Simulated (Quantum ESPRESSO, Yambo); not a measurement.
# BiTeBr (1T monolayer (Janus)): G0W0 with Yambo, start to end, part 2 of 3

How does a plane-wave GW calculation on BiTeBr (1T monolayer (Janus)) run from the first input to the gap?

Quantum ESPRESSO 7.5 and Yambo 5.3.0; PBE and many-body steps on it, plane waves. Known limits of the many-body steps: not at the basis limit.

So far. Step 2 (Ground state): The gap is indirect, with the least direct gap 0.03 eV higher. Step 3 (Bands along the symmetry lines): The gap is 0.811 eV, −0.025 eV from the run before at this level.

## Step 4: Empty states on the mesh, 6×6×1 mesh, 212 bands

Level of this step: DFT, PBE with spin-orbit coupling, plane waves, norm-conserving pseudopotentials (Quantum ESPRESSO).

The sums over transitions need many empty states on a uniform mesh; this step solves for them.

pw.in

```
&control
  calculation = 'nscf'
  prefix = 'x'
  outdir = 'o'
  pseudo_dir = 'pseudo'
/
&system
  ibrav = 0
  nat = 3
  ntyp = 3
  ecutwfc = 88.0
  nbnd = 212
  force_symmorphic = .true.
  noncolin = .true.
  lspinorb = .true.
/
&electrons
  conv_thr = 1e-9
  electron_maxstep = 80
  diago_full_acc = .true.
  diago_thr_init = 5e-6
/
ATOMIC_SPECIES
  Bi 208.98 Bi.upf
  Te 127.6 Te.upf
  Br 79.904 Br.upf
CELL_PARAMETERS angstrom
  4.3492585211 0.0000000002 0.0000000000
  -2.1746292607 3.7665683668 0.0000000000
  0.0000000000 0.0000000000 16.0000000000
ATOMIC_POSITIONS crystal
  Bi 0.0000000000 0.0000000000 0.5014237294
  Te 0.3333333333 0.6666666667 0.6107572703
  Br 0.6666666667 0.3333333333 0.3878190003
K_POINTS automatic
  6 6 1 0 0 0
```

Launch:

```console
> OMP_NUM_THREADS=1 mpirun -n 16 pw.x -nk 4 -in pw.in > pw.out
```

The log of the run:

```text
[banner, memory and clock lines left out]
Program PWSCF v.7.5 starts

     Atomic positions and unit cell read from directory:
     o/x.save/

     Message from routine setup:
     using ibrav=0 with symmetry is DISCOURAGED, use correct ibrav instead

     bravais-lattice index     =            0
     lattice parameter (alat)  =       8.2189  a.u.
     unit-cell volume          =    1768.7956 (a.u.)^3
     number of atoms/cell      =            3
     number of atomic types    =            3
     number of electrons       =        64.00
     number of Kohn-Sham states=          212
     kinetic-energy cutoff     =      88.0000  Ry
     charge density cutoff     =     352.0000  Ry
     Exchange-correlation= PBE
                           (   1   4   3   4   0   0   0)
     Non magnetic calculation with spin-orbit

     celldm(1)=   8.218907  celldm(2)=   0.000000  celldm(3)=   0.000000
     celldm(4)=   0.000000  celldm(5)=   0.000000  celldm(6)=   0.000000

     crystal axes: (cart. coord. in units of alat)
               a(1) = (   1.000000   0.000000   0.000000 )
               a(2) = (  -0.500000   0.866025   0.000000 )
               a(3) = (   0.000000   0.000000   3.678788 )

     reciprocal axes: (cart. coord. in units 2 pi/alat)
               b(1) = (  1.000000  0.577350 -0.000000 )
               b(2) = ( -0.000000  1.154701  0.000000 )
               b(3) = (  0.000000 -0.000000  0.271829 )
     Pseudo is Norm-conserving + core correction, Zval = 23.0
     Generated using ONCVPSP code by D. R. Hamann
     Using radial grid of 1562 points, 10 beta functions with:
     Pseudo is Norm-conserving + core correction, Zval = 24.0
     Generated using ONCVPSP code by D. R. Hamann
     Using radial grid of 1324 points, 10 beta functions with:
     Pseudo is Norm-conserving + core correction, Zval = 17.0
     Generated using ONCVPSP code by D. R. Hamann
     Using radial grid of 1110 points, 10 beta functions with:
     Bi               23.00   208.98000     Bi( 1.00)
     Te               24.00   127.60000     Te( 1.00)
     Br               17.00    79.90400     Br( 1.00)

      6 Sym. Ops. (no inversion) found

   Cartesian axes

     site n.     atom                  positions (alat units)
         1        Bi     tau(   1) = (   0.0000000   0.0000000   1.8446316  )
         2        Te     tau(   2) = (  -0.0000000   0.5773503   2.2468465  )
         3        Br     tau(   3) = (   0.5000000   0.2886751   1.4267039  )

     number of k points=     7
                       cart. coord. in units 2pi/alat
        k(    1) = (   0.0000000   0.0000000   0.0000000), wk =   0.0277778
        k(    2) = (  -0.0000000   0.1924501   0.0000000), wk =   0.1666667
        k(    3) = (  -0.0000000   0.3849002   0.0000000), wk =   0.1666667
        k(    4) = (   0.0000000  -0.5773503   0.0000000), wk =   0.0833333
        k(    5) = (   0.1666667   0.2886751   0.0000000), wk =   0.1666667
        k(    6) = (   0.1666667   0.4811252   0.0000000), wk =   0.3333333
        k(    7) = (   0.3333333   0.5773503   0.0000000), wk =   0.0555556

     Dense  grid:   197395 G-vectors     FFT dimensions: (  50,  50, 192)

     The potential is recalculated from file :
     o/x.save/charge-density

     Starting wfcs are   70 randomized atomic wfcs +  142 random wfcs

     Band Structure Calculation

     End of band structure calculation

          k = 0.0000 0.0000 0.0000 ( 24667 PWs)   bands (ev):

  -158.8787-158.8787-152.8299-152.8299-115.6923-115.6923-109.4180-109.4180
  -105.9898-105.9898-105.9758-105.9758 -84.7854 -84.7854 -84.7838 -84.7838
   -60.9433 -60.9433 -60.9342 -60.9342 -59.8591 -59.8591 -59.8554 -59.8554
   -59.8475 -59.8475 -37.1499 -37.1499 -37.1328 -37.1328 -35.6891 -35.6891
   -35.6748 -35.6748 -35.6664 -35.6664 -24.4128 -24.4128 -24.4057 -24.4057
[...]
[... 15 further rows ...]
[...]
24.8239  24.8239  25.2897  25.2903

          k =-0.0000 0.1925 0.0000 ( 24667 PWs)   bands (ev):

  -158.8787-158.8787-152.8299-152.8299-115.6923-115.6923-109.4180-109.4180
  -105.9898-105.9898-105.9758-105.9758 -84.7854 -84.7854 -84.7838 -84.7838
[...]
[... 15 further rows ...]
[...]
25.0251  25.0321  25.2739  25.3211

          k =-0.0000 0.3849 0.0000 ( 24679 PWs)   bands (ev):

  -158.8787-158.8787-152.8299-152.8299-115.6923-115.6923-109.4180-109.4180
  -105.9898-105.9898-105.9758-105.9758 -84.7854 -84.7854 -84.7838 -84.7838
[...]
5.9528   5.9854   6.3986   6.4144   7.3220   7.3721   7.6784   7.6879
     [... 15 further rows ...]
    24.6106  24.6206  24.7332  24.7630  25.0349  25.0813  25.1246  25.1386
    25.2814  25.2860  25.4321  25.4339

          k = 0.0000-0.5774 0.0000 ( 24662 PWs)   bands (ev):

     [... further k-points ...]

     highest occupied, lowest unoccupied level (ev):    -0.5470    0.3159

     XML data file, pseudopotentials, collected wavefunctions
```

Elapsed: 1.8 min, on 16 MPI ranks of Arm Neoverse V1, shared host; peak memory 4.8 GiB; 29 min of CPU time.

Numbers from this step:

```
gap                                                           : 0.8630 eV
k of the valence top                                          : 0, 0, 0
k of the conduction bottom                                    : 0, 0, 0
least direct gap                                              : 0.8630 eV
k points computed                                             : 7
lowest point of the top converged band, above the valence top : 25.82 eV
```

On this mesh the gap is 0.863 eV.

## Step 5: Conversion and set-up

This step: Yambo 5.3.0; conversion and set-up on PBE with spin-orbit coupling, plane waves, norm-conserving pseudopotentials.

The states are converted to the many-body program's format and the q mesh is built.

Launch:

```console
> (cd o/x.save; p2y > p2y.log; mv SAVE ../..); yambo > setup.log
```

The log of the run:

```text
 Yambo, version 5.3.0

 [02] CORE Variables Setup
 =========================

  [02.01] Unit cells
  ==================

  Cell kind             :  HCP
  Atoms in the cell     :  Bi  Te  Br
  number of Bi atoms    :  1
  number of Te atoms    :  1
  number of Br atoms    :  1

  List of atomic masses
  Mass of Bi    :  208.9800
  Mass of Te    :  127.6000
  Mass of Br    :  79.90400

  List of atomic coordinates    : [cc]
  Bi1       :   0.00000   0.00000  15.16086  order 1
  Te1       : -0.59992E-09   4.7452       18.467      order 2
  Br1       :   4.10945   2.37259  11.72595  order 3

  Alat factors          :   8.21891   7.11778  30.23562 [a.u.]
  Direct lattice volume :   1768.80    [a.u.]
  Direct lattice vectors:  A[ 1 ]  A[ 2 ]  A[ 3 ]
   A[ 1 ]:   1.0000      0.53099E-10   0.0000      [iru]
    8.2189      0.37795E-09   0.0000      [cc]
   A[ 2 ]: -0.500000  1.000000  0.000000  [iru]
  -4.109454  7.117783  0.000000  [cc]
   A[ 3 ]:  0.000000  0.000000  1.000000  [iru]
    0.00000   0.00000  30.23562  [cc]

  Recip. lattice volume :  0.140237 [a.u.]
  Recip. lattice vectors:  B[ 1 ]  B[ 2 ]  B[ 3 ]
   B[ 1 ]:  1.000000  0.500000  0.000000  [iku]
   0.764479  0.441372 -0.000000  [cc]
   B[ 2 ]: -0.53099E-10   1.0000       0.0000      [iku]
  -0.40593E-10  0.88274       0.0000      [cc]
   B[ 3 ]:  0.000000  0.000000  1.000000  [iku]
   0.000000 -0.000000  0.207807  [cc]

  [02.02] Symmetries
  ==================

  Inversion symmetry    : yes
  Spatial inversion     : no
  Inversion index       :   7
  K-space Time-reversal : yes
  Magnetic symmetries   : no
  Time-reversal derived K-space symmetries:   7  12
  Group table correct   : yes
  Symmetries units      :  [cc]

   [S  1]:   1.0000      0.24067E-27   0.0000     -0.22571E-16   1.0000       0.0000       0.0000       0.0000       1.0000
   [S  2]: -0.500000  0.866025  0.000000 -0.866025 -0.500000  0.000000  0.000000  0.000000  1.000000
   [S  3]: -0.500000 -0.866025  0.000000  0.866025 -0.500000  0.000000  0.000000  0.000000  1.000000
   [S  4]:  -1.0000     -0.91970E-10   0.0000     -0.79648E-10   1.0000       0.0000       0.0000       0.0000       1.0000
   [S  5]:  0.500000  0.866025  0.000000  0.866025 -0.500000  0.000000  0.000000  0.000000  1.000000
   [S  6]:  0.500000 -0.866025  0.000000 -0.866025 -0.500000  0.000000  0.000000  0.000000  1.000000
   [S* 7]:  -1.0000     -0.24067E-27  -0.0000      0.22571E-16  -1.0000      -0.0000      -0.0000      -0.0000      -1.0000
   [S* 8]:  0.500000 -0.866025 -0.000000  0.866025  0.500000 -0.000000 -0.000000 -0.000000 -1.000000
   [S* 9]:  0.500000  0.866025 -0.000000 -0.866025  0.500000 -0.000000 -0.000000 -0.000000 -1.000000
   [S*10]:   1.0000      0.91970E-10  -0.0000      0.79648E-10  -1.0000      -0.0000      -0.0000      -0.0000      -1.0000
   [S*11]: -0.500000 -0.866025 -0.000000 -0.866025  0.500000 -0.000000 -0.000000 -0.000000 -1.000000
[...]
WF components:  24667
  K [3]          [rlu]:  0.30257E-26  0.33333       0.0000
         WF components:  24679
  K [4]          [rlu]: -0.79317E-26 -0.50000       0.0000
         WF components:  24662
  K [5]          [rlu]:  0.166667  0.166667  0.000000
         WF components:  24644
  K [6]          [rlu]:  0.166667  0.333333  0.000000
         WF components:  24656
  K [7]          [rlu]:  0.333333  0.333333  0.000000
         WF components:  24630

  [02.05] Energies & Occupations
  ==============================

  [X] === General ===
  [X] Electronic Temperature                        :  0.000000  0.000000 [eV K]
  [X] Bosonic    Temperature                        :  0.000000  0.000000 [eV K]
  [X] Finite Temperature mode                       : no
  [X] El. density                                   :  0.24417E+24 [cm-3]
  [X] Fermi Level                                   : -0.547049 [eV]

  [X] === Gaps and Widths ===
  [X] Conduction Band Min                           :  0.862973 [eV]
  [X] Valence Band Max                              :  0.000000 [eV]
  [X] Filled Bands                                  :   64
  [X] Empty Bands                                   :   65  212
  [X] Direct Gap                                    :  0.862973 [eV]
  [X] Direct Gap localized at k                     :  1
  [X] Indirect Gap                                  :  0.862973 [eV]
  [X] Indirect Gap between kpts                     :  1  1
  [X] Last valence band width                       :  0.612920 [eV]
  [X] 1st conduction band width                     :  1.409987 [eV]

  E @ K [1]:  [eV]
  -158.3316 -158.3316 -152.2829 -152.2829 -115.1453 -115.1453 -108.8709 -108.8709
[...]
[... 4 further rows ...]
[...]
occ @ K [1]
[...]
[... 4 further rows ...]
[...]
E @ K [2]:  [eV]
[...]
[... 4 further rows ...]
[...]
occ @ K [2]
[...]
E @ K [3]:  [eV]
[...]
occ @ K [3]
[...]
E @ K [4]:  [eV]
[...]
occ @ K [4]
[...]
E @ K [5]:  [eV]
[...]
occ @ K [5]
[...]
E @ K [6]:  [eV]
[...]
occ @ K [6]
[...]
E @ K [7]:  [eV]
[...]
[... 4 further rows ...]
[...]
occ @ K [7]
[...]
[... 4 further rows ...]
   0.000000  0.000000  0.000000  0.000000  0.000000  0.000000  0.000000  0.000000
   0.000000  0.000000  0.000000  0.000000  0.000000  0.000000  0.000000  0.000000

 [03] Transferred momenta grid and indexing
 ==========================================

 IBZ Q-points                                      :   7
 BZ  Q-points                                      :   36

 K/Q-points units:
 rlu = crystal or reduced units; cc = cartesian coordinates; iku = interal k-units

 Q [1]          [rlu]:  0.000000  0.000000  0.000000
 Q [2]          [rlu]: -0.43438E-17  0.16667       0.0000
 Q [3]          [rlu]: -0.86877E-17  0.33333       0.0000
 Q [4]          [rlu]:  0.13032E-16 -0.50000       0.0000
 Q [5]          [rlu]:  0.166667  0.166667  0.000000
 Q [6]          [rlu]:  0.166667  0.333333  0.000000
 Q [7]          [rlu]:  0.333333  0.333333  0.000000

  [03.01] X indexes
  =================

   [03.01.01] Sigma indexes
   ========================

 [06] Game Over & Game summary
```

(Part 2 of 3 ends here.)

[Paths, hosts, dates, memory and timing lines, banners, echoed tables and standing remarks are left out of the program output.]

[Logs are printed without paths, hosts, clocks, repeated set-up lines and the standing remarks that a program may print on its own settings, such as how far it seeks lower states.]

[Runs of the session that timed out or met a known fault of the program may be left out.]

[Hosts, paths, dates, database ids (printed as entryN), source tags and the programs' standing remarks are cut or masked in the printed files.]
